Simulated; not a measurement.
# Calculated records

KRuCl3, from a guessed structure to a relaxed one. It takes space group Pm-3m (No. 221, cubic). The conventional cell has a = 4.891 Å, b = 4.891 Å, c = 4.891 Å, α = 90.00°, β = 90.00°, γ = 90.00°. Ru has 6 Cl at 2.45 Å nearest. Nearest to K lie 12 Cl at 3.46 Å. Nearest to Cl lie 2 Ru at 2.45 Å and 4 K at 3.46 Å. Farther neighbours and most contacts between anions are not listed. The calculation used DFT, PBE, plane-wave PAW, files of the set soft_1, scalar-relativistic, no spin, cell and ions relaxed at zero pressure; PAW set soft_1, with cutoff 420 eV, 5×5×5 k-mesh, Fermi-Dirac occupations, smearing width 0.05 eV, PAW set soft 1. The space group, relaxed is Pm-3m and the conventional cell is a = 4.891, b = 4.891, c = 4.891 Å; α = 90.0°, β = 90.0°, γ = 90.0°. The volume per atom is 23.40 Å³ (guess 27.88). It took 1 run, 8.5 s in all on 4 threads of Intel Xeon Platinum 8259CL at 2.50GHz (Skylake/Cascade Lake), shared host (the runs of this entry). KRuCl3 relaxes to Pm-3m with a = 4.891, b = 4.891 and c = 4.891 Å. The guessed volume was 19 % too large. This run has no spin polarisation, although Ru can carry a moment. The runs have no spin, and magnetism wasn't tested.

```xyz
5
Lattice="4.8913 0.0000 0.0000 0.0000 4.8913 0.0000 0.0000 0.0000 4.8913" Properties=species:S:1:pos:R:3 pbc="T T T"
Ru    0.0000    0.0000    0.0000
K     2.4456    2.4456    2.4456
Cl    2.4456    0.0000    0.0000
Cl    0.0000    0.0000    2.4456
Cl    0.0000    2.4456    0.0000
```

[Logs are printed without paths, hosts, clocks, repeated set-up lines and the standing remarks that a program may print on its own settings, such as how far it seeks lower states.]

[Hosts, paths, dates, database ids (printed as entryN), source tags and the programs' standing remarks are cut or masked in the printed files.]
